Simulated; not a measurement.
# Simulated STM of Pd(110) with every second atom of each close-packed row removed, part 3 of 3

Aim: Tersoff-Hamann images and vacuum spectra of Pd(110) with every second atom of each close-packed row removed.

Plane-wave DFT, PBE-D3(BJ), built-in PAW (the session's first sound run).

So far, work function, upper face (eV): step 2 (relaxation) 4.67.

### Step 3. Images and spectra (continued)

Level of this step: plane-wave DFT, PBE-D3(BJ), built-in PAW; Tersoff-Hamann images.

Band density in the cb plane at fractional x = 0.000, with atoms of Pd within 0.2 Å of it.

Ten steps, logarithmic in the rise over the least value, from '0' (0.0 Å⁻³) to '9' (2.8 Å⁻³), each cell a mean:
```
00000000000135899852258886225899852100000000
00000000000124677641246764214788642000000000
00000000000013444320123432102455421000000000
00000000000012222110011221001222210000000000
00000000000013444320013443110111100000000000
00000000000124677641136775310000000000000000
00000000000136899862158887521000000000000000
00000000000136899962258988521000000000000000
00000000000135788852147886420000000000000000
00000000000123565531024554210000000000000000
00000000000012332210012222101112110000000000
00000000000012332210012221001344321000000000
00000000000123555531135553113677531000000000
00000000000125788752258885225899742100000000
00000000000135899852258986226999852100000000
```
Columns run along c (16.0 Å, from fractional 0.13 to 0.84 of the cell), rows up along b (5.5 Å). Atoms in or near the plane, at fractional coordinates: Pd at (0.38, 0.00), Pd at (0.38, 0.50), Pd at (0.50, 0.00), Pd at (0.50, 0.50), Pd at (0.62, 0.00).

By hand: a state at energy E under a flat barrier decays with κ = 0.512 √(barrier in eV) Å⁻¹. For the window at +0.2 V the mean barrier is 4.69 − (+0.10) = 4.59 eV, so κ = 1.10 Å⁻¹ for states at the zone centre; the fit gives 1.28 Å⁻¹. It is larger, as for states with momentum along the surface, which decay faster.

Over the biases and setpoints the corrugation runs from 0.56 to 1.4 Å.

### Step 4. A changed input

A run with a changed input: it repeats the earlier run that gave the images with kpoints.mp_grid.grid from [16, 12, 1] to [4, 3, 1]; its output block differs too.

The input, input.yaml:

```yaml
crystal:
  lattice:
    - [3.89, 0.0, 0.0]
    - [0.0, 5.5012907576, 0.0]
    - [0.0, 0.0, 22.5012907576]
  atoms:
    - { symbol: Pd, position: [0.0, 0.0, 0.377756107] }
    - { symbol: Pd, position: [0.0, 0.5, 0.377756107] }
    - { symbol: Pd, position: [0.5, 0.25, 0.4388780535] }
    - { symbol: Pd, position: [0.5, 0.75, 0.4388780535] }
    - { symbol: Pd, position: [0.0, 0.0, 0.4981705567] }
    - { symbol: Pd, position: [0.0, 0.5, 0.5041004864] }
    - { symbol: Pd, position: [0.5, 0.2545636755, 0.5634368104] }
    - { symbol: Pd, position: [0.5, 0.7454363245, 0.5634368104] }
    - { symbol: Pd, position: [0.0, 0.0, 0.6161380999] }
kpoints:
  mp_grid: { grid: [4, 3, 1] }
hamiltonian:
  xc: pbe
  dispersion: d3bj
scf:
  occupations: { method: fermi_dirac, width: 0.05 }
  convergence: { dr2_threshold: 1.0e-09 }
  n_extra_bands: 20
efield:
  axis: 3
  dipole_correction: true
  ramp_position: 0.97
  ramp_width: 0.06
output:
  band_densities: [{ e_range: [-0.7, 0] }, { e_range: [0, 0.7] }]
  write_potential: true
  write_density: true
  volumetric_format: npy
```

Command:

```console
> dft run input.yaml --threads 4 --pin off --max-ram 6144MiB --backend cpu --events-out ev --progress --plain --runs-dir out
```

Numbers of over 12 decimals in the logs are rounded to 6 here.

What it wrote:

```text
[...]
Crystal: 9 atoms, lattice volume = 481.528 Å³
Basis set: ecut = 420 eV, 9453 PW (Γ)
Bands: 101, of which v1, the nominal top of the filled ones, is band 81 counted from 1 (80 counted from 0)
Symmetry: 4 space group operations
[...]
k-points: 6 of 12
[...]
SCF iter   1: F=—  HF=-62754.896671 eV  |F-HF|=—  |Δ(HF+E_count)|=         —  Δρ=7.48e-3  dr2=6.88e-1  ethr=1.77e-3  p=-0.001 e·Å  D=-4.90e-4 V/Å  ΔV_dip=0.01 eV  dr2_dipole=1.88e-2  V_vac-E_F(+/−)=4.60/4.59 eV  ⟨swp⟩=8.0  Hψ=2764  notcnv=0  defer=24
[...]
SCF iter  15: F=-62754.865681 eV  HF=-62754.865681 eV  |F-HF|=2.62e-10  |Δ(HF+E_count)|=   2.02e-9  Δρ=1.87e-7  dr2=4.49e-10  ethr=1.00e-12  p=0.015 e·Å  D=5.70e-3 V/Å  ΔV_dip=-0.13 eV  dr2_dipole=7.84e-11  V_vac-E_F(+/−)=4.68/4.81 eV  ⟨swp⟩=17.5  Hψ=2586  notcnv=0
SCF 1 converged in 15 iterations: F = -62754.865681 eV  dr2 = 4.49e-10
[...]
SCF converged after 15 iterations
Free energy (F): -62754.865681 eV
[...]
Internal energy: -62754.695115 eV  (E = F + TS)
E sigma→0 (E₀):  -62754.780398 eV
Entropy (-TS):   -0.170566 eV (-18.952 meV/atom)
Fermi energy:    1.998896 eV
Dipole field:    D = 0.005708 V/Å  (p = 0.015189 e·Å, saw-weighted, corrected)
Work function:   Φ+ = 4.6806 eV   Φ− = 4.8090 eV
[...]
--- Band table (eV; the first three rows and the last of 6) ---
  k-point 0: bands = [... 77 lower, 1.7959, 1.8945, 1.9414, 2.0525, 2.1538, 2.4568, 2.6164, 4.5255, ... 16 higher]
  k-point 1: bands = [... 77 lower, 1.6781, 1.7714, 1.8826, 1.8978, 2.0049, 2.1385, 2.1391, 2.3824, ... 16 higher]
  k-point 2: bands = [... 77 lower, 1.7422, 1.7632, 1.9713, 2.0356, 2.1226, 2.2664, 2.8621, 4.2059, ... 16 higher]
  k-point 5: bands = [... 77 lower, 1.5206, 1.5451, 1.5991, 1.8569, 2.3867, 2.4485, 3.4980, 3.5392, ... 16 higher]
--- Band densities, each state counted as filled ---
  window                                       electrons  max residual (eV)  cut levels
  e_range: [-0.7, 0]                           16.666667             2.7e-6           0
  e_range: [0, 0.7]                             6.000000             1.7e-4           0
```

Run time: 4.4 s. Hardware: 4 threads of AMD EPYC 9R45 (Zen 5), shared host; peak memory 1.3 GiB.

```tsv
quantity	this run	earlier run	difference
work function, upper face (eV)	4.681	4.691	-0.011
work function, lower face (eV)	4.809	4.831	-0.022
dipole along the normal (e·Å)	0.01519	0.01654	-0.0013
decay constant at -0.7 V (Å⁻¹)	1.253	1.246	0.0071
corrugation at -0.7 V, setpoint from 2.5 Å (Å)	1.146	1.082	0.064
decay constant at +0.7 V (Å⁻¹)	1.060	1.069	-0.0086
corrugation at +0.7 V, setpoint from 2.5 Å (Å)	1.103	1.185	-0.082
```

What moves beyond 0.01 in its unit (for the dipole 0.5 % and 5e-5 e·Å, for corrugations under 0.1 Å a tenth of their size): dipole along the normal (-0.00135 e·Å), corrugation at +0.7 V, setpoint from 2.5 Å (-0.0816 Å), corrugation at -0.7 V, setpoint from 2.5 Å (+0.0639 Å), work function, lower face (-0.022 eV) and work function, upper face (-0.0107 eV).

The change shows in the results, which are not taken further.

### Step 5. Varying the input

Another changed input: it repeats the earlier run that gave the images with scf.occupations.method from fermi_dirac to gaussian and scf.occupations.width from 0.05 to 0.01; its output block differs too.

input.yaml: that of step 4 with these lines changed.

```diff
@@ -16,3 +16,3 @@
 kpoints:
-  mp_grid: { grid: [4, 3, 1] }
+  mp_grid: { grid: [16, 12, 1] }
 hamiltonian:
@@ -21,3 +21,3 @@
 scf:
-  occupations: { method: fermi_dirac, width: 0.05 }
+  occupations: { method: gaussian, width: 0.01 }
   convergence: { dr2_threshold: 1.0e-09 }
```

What it wrote:

```text
[...]
Crystal: 9 atoms, lattice volume = 481.528 Å³
Basis set: ecut = 420 eV, 9453 PW (Γ)
Bands: 101, of which v1, the nominal top of the filled ones, is band 81 counted from 1 (80 counted from 0)
Symmetry: 4 space group operations
[...]
k-points: 63 of 192
[...]
SCF iter   1: F=—  HF=-62754.858195 eV  |F-HF|=—  |Δ(HF+E_count)|=         —  Δρ=7.66e-3  dr2=7.53e-1  ethr=1.77e-3  p=-0.001 e·Å  D=-4.90e-4 V/Å  ΔV_dip=0.01 eV  dr2_dipole=3.80e-2  V_vac-E_F(+/−)=4.61/4.60 eV  ⟨swp⟩=9.0  Hψ=30518  notcnv=0  defer=131
[...]
SCF iter  16: F=-62754.822396 eV  HF=-62754.822396 eV  |F-HF|=6.48e-10  |Δ(HF+E_count)|=   7.33e-9  Δρ=2.53e-7  dr2=5.52e-10  ethr=1.00e-12  p=0.016 e·Å  D=6.11e-3 V/Å  ΔV_dip=-0.14 eV  dr2_dipole=1.03e-11  V_vac-E_F(+/−)=4.70/4.83 eV  ⟨swp⟩=14.8  Hψ=28239  notcnv=0
SCF 1 converged in 16 iterations: F = -62754.822396 eV  dr2 = 5.52e-10
[...]
SCF converged after 16 iterations
Free energy (F): -62754.822396 eV
[...]
Internal energy: -62754.820993 eV  (E = F + TS)
E sigma→0 (E₀):  -62754.821694 eV
Entropy (-TS):   -0.001403 eV (-0.156 meV/atom)
Fermi energy:    1.980043 eV
Dipole field:    D = 0.006114 V/Å  (p = 0.016271 e·Å, saw-weighted, corrected)
Work function:   Φ+ = 4.6971 eV   Φ− = 4.8346 eV
[...]
--- Band table (eV; the first three rows and the last of 63) ---
  k-point 0: bands = [... 77 lower, 1.7944, 1.8886, 1.9378, 2.0498, 2.1579, 2.4446, 2.6118, 4.5193, ... 16 higher]
  k-point 1: bands = [... 77 lower, 1.8470, 1.8632, 1.9175, 2.0517, 2.1367, 2.4257, 2.6309, 3.8075, ... 16 higher]
  k-point 2: bands = [... 77 lower, 1.7742, 1.8643, 1.9273, 2.0476, 2.0934, 2.3921, 2.6724, 3.0615, ... 16 higher]
  k-point 62: bands = [... 77 lower, 1.3715, 1.4814, 1.5630, 1.8319, 2.8624, 2.8682, 3.0010, 3.0839, ... 16 higher]
--- Band densities, each state counted as filled ---
  window                                       electrons  max residual (eV)  cut levels
  e_range: [-0.7, 0]                           17.416667             2.9e-6           0
  e_range: [0, 0.7]                             5.302083             4.9e-4           0
```

The job ended after 43 s (4 threads; peak memory 3.4 GiB).

This step gave:

| Item | Value |
| --- | --- |
| energy at zero smearing | -62754.8217 eV |
| work function, upper face | 4.697 eV |
| work function, lower face | 4.835 eV |
| dipole along the normal | 0.01627 e·Å |
| decay constant at +0.7 V | 1.071 Å⁻¹ |
| step between the vacuum levels | -0.1376 eV |

Tip height over the top atom over a1 and a2. Constant current at the density 3.140e-04 e/Å^3, sample bias -0.7 V.

Ten even steps from '_' (1.82 Å) to '@' (2.88 Å):
```
@@@@@@@@@@@@%%%%%%####************####%%%%%%@@@@@@@@@@
@@@@@@@@@@%%%%%%####****++++++++****####%%%%%%@@@@@@@@
@@%%%%%%%%%%######****++++++++++++****######%%%%%%%%%%
%%%%%%########****++++++========++++++****########%%%%
######********++++++======----======++++++********####
++++++++++++======--------------------======++++++++++
========--------::::::::::::::::::::::::--------======
::::::::::::................................::::::::::
______________________________________________________
______________________________________________________
______________________________________________________
::::::::::::................................::::::::::
========--------::::::::::::::::::::::::--------======
++++++++++++======--------------------======++++++++++
######********++++++======----======++++++********####
%%%%%%########****++++++========++++++****########%%%%
@@%%%%%%%%%%######****++++++++++++****######%%%%%%%%%%
@@@@@@@@@@%%%%%%####****++++++++****####%%%%%%@@@@@@@@
@@@@@@@@@@@@%%%%%%####************####%%%%%%@@@@@@@@@@
@@@@@@@@@@@@%%%%%%####************####%%%%%%@@@@@@@@@@
```
Columns: a1 from 0 to 0.963; rows upwards: a2 from 0 to 0.95.

Tip height over the top atom over a1 and a2. Constant current at the density 2.692e-04 e/Å^3, sample bias +0.7 V.

Values in Å, 12 rows by 16 columns, each cell a mean:
```
2.87 2.86 2.83 2.79 2.74 2.68 2.63 2.59 2.58 2.60 2.65 2.70 2.76 2.81 2.84 2.86
2.77 2.76 2.73 2.69 2.64 2.59 2.53 2.49 2.48 2.51 2.55 2.61 2.66 2.71 2.74 2.76
2.60 2.59 2.56 2.52 2.47 2.42 2.37 2.33 2.32 2.34 2.39 2.44 2.49 2.54 2.57 2.59
2.32 2.30 2.28 2.24 2.20 2.15 2.11 2.08 2.07 2.09 2.12 2.17 2.22 2.26 2.29 2.31
2.01 2.00 1.99 1.96 1.93 1.90 1.87 1.85 1.85 1.86 1.88 1.91 1.94 1.97 1.99 2.01
1.79 1.79 1.78 1.77 1.75 1.74 1.73 1.72 1.72 1.72 1.73 1.74 1.76 1.77 1.78 1.79
1.90 1.90 1.88 1.86 1.84 1.81 1.79 1.78 1.78 1.79 1.80 1.82 1.85 1.87 1.89 1.90
2.20 2.19 2.17 2.13 2.09 2.05 2.01 1.99 1.98 2.00 2.03 2.07 2.11 2.15 2.18 2.20
2.49 2.47 2.45 2.41 2.36 2.31 2.26 2.23 2.22 2.24 2.28 2.33 2.38 2.43 2.46 2.48
2.72 2.70 2.68 2.64 2.59 2.53 2.48 2.44 2.43 2.45 2.50 2.55 2.61 2.66 2.69 2.71
2.84 2.83 2.80 2.76 2.71 2.65 2.60 2.56 2.55 2.57 2.62 2.67 2.73 2.78 2.81 2.83
2.89 2.88 2.85 2.81 2.76 2.71 2.65 2.62 2.61 2.63 2.68 2.73 2.78 2.83 2.87 2.89
```
Columns: a1 from 0 to 0.963; rows upwards: a2 from 0 to 0.95.

```tsv
quantity	this run	earlier run	difference
work function, upper face (eV)	4.697	4.691	0.0058
work function, lower face (eV)	4.835	4.831	0.0036
dipole along the normal (e·Å)	0.01627	0.01654	-2.6e-4
decay constant at -0.7 V (Å⁻¹)	1.246	1.246	-4.4e-6
corrugation at -0.7 V, setpoint from 2.5 Å (Å)	1.066	1.082	-0.017
decay constant at +0.7 V (Å⁻¹)	1.071	1.069	0.0028
corrugation at +0.7 V, setpoint from 2.5 Å (Å)	1.194	1.185	0.0095
```

What moves beyond 0.01 in its unit (for the dipole 0.5 % and 5e-5 e·Å, for corrugations under 0.1 Å a tenth of their size): dipole along the normal (-0.000264 e·Å) and corrugation at -0.7 V, setpoint from 2.5 Å (-0.0165 Å).

### Step 6. Outcome

| Property | Result |
| --- | --- |
| work function | 4.69 eV |
| filled states, sample bias -0.2 V, setpoint the mean density at 2.5 Å | corrugation 1.4 Å, highest over Pd |
| filled states, sample bias -0.2 V, setpoint the mean density at 4 Å | corrugation 0.85 Å, highest over Pd |
| filled states, sample bias -0.7 V, setpoint the mean density at 2.5 Å | corrugation 1.1 Å, highest over Pd |
| filled states, sample bias -0.7 V, setpoint the mean density at 4 Å | corrugation 0.60 Å, highest over Pd |
| filled states, sample bias -1.5 V, setpoint the mean density at 2.5 Å | corrugation 1.0 Å, highest over Pd |
| filled states, sample bias -1.5 V, setpoint the mean density at 4 Å | corrugation 0.56 Å, highest over Pd |
| empty states, sample bias +0.2 V, setpoint the mean density at 2.5 Å | corrugation 1.3 Å, highest over Pd |
| empty states, sample bias +0.2 V, setpoint the mean density at 4 Å | corrugation 0.89 Å, highest over Pd |
| empty states, sample bias +0.7 V, setpoint the mean density at 2.5 Å | corrugation 1.2 Å, highest over Pd |
| empty states, sample bias +0.7 V, setpoint the mean density at 4 Å | corrugation 0.58 Å, highest over Pd |
| empty states, sample bias +1.5 V, setpoint the mean density at 2.5 Å | corrugation 1.2 Å, highest over Pd |
| empty states, sample bias +1.5 V, setpoint the mean density at 4 Å | corrugation 0.60 Å, highest over Pd |

The bright spots lie over Pd in the filled states and over Pd in the empty states, with corrugations from 0.56 to 1.4 Å. Between 3 and 5 Å the density falls as exp(−2κz) with κ from 1.03 to 1.32 Å⁻¹, so the current drops by a factor of 7.8 to 14 per ångström. The Tersoff-Hamann model takes an s-wave tip and leaves out forces between tip and sample. Images nearer than 3 Å are at the edge of what it can describe. The in-plane cell was held at the value typed in, not relaxed. Spin-orbit coupling is left out, which matters for the bands of elements this heavy.

[Logs are printed without paths, hosts, clocks, repeated set-up lines and the standing remarks that a program may print on its own settings, such as how far it seeks lower states.]

[Hosts, paths, dates, database ids (printed as entryN), source tags and the programs' standing remarks are cut or masked in the printed files.]
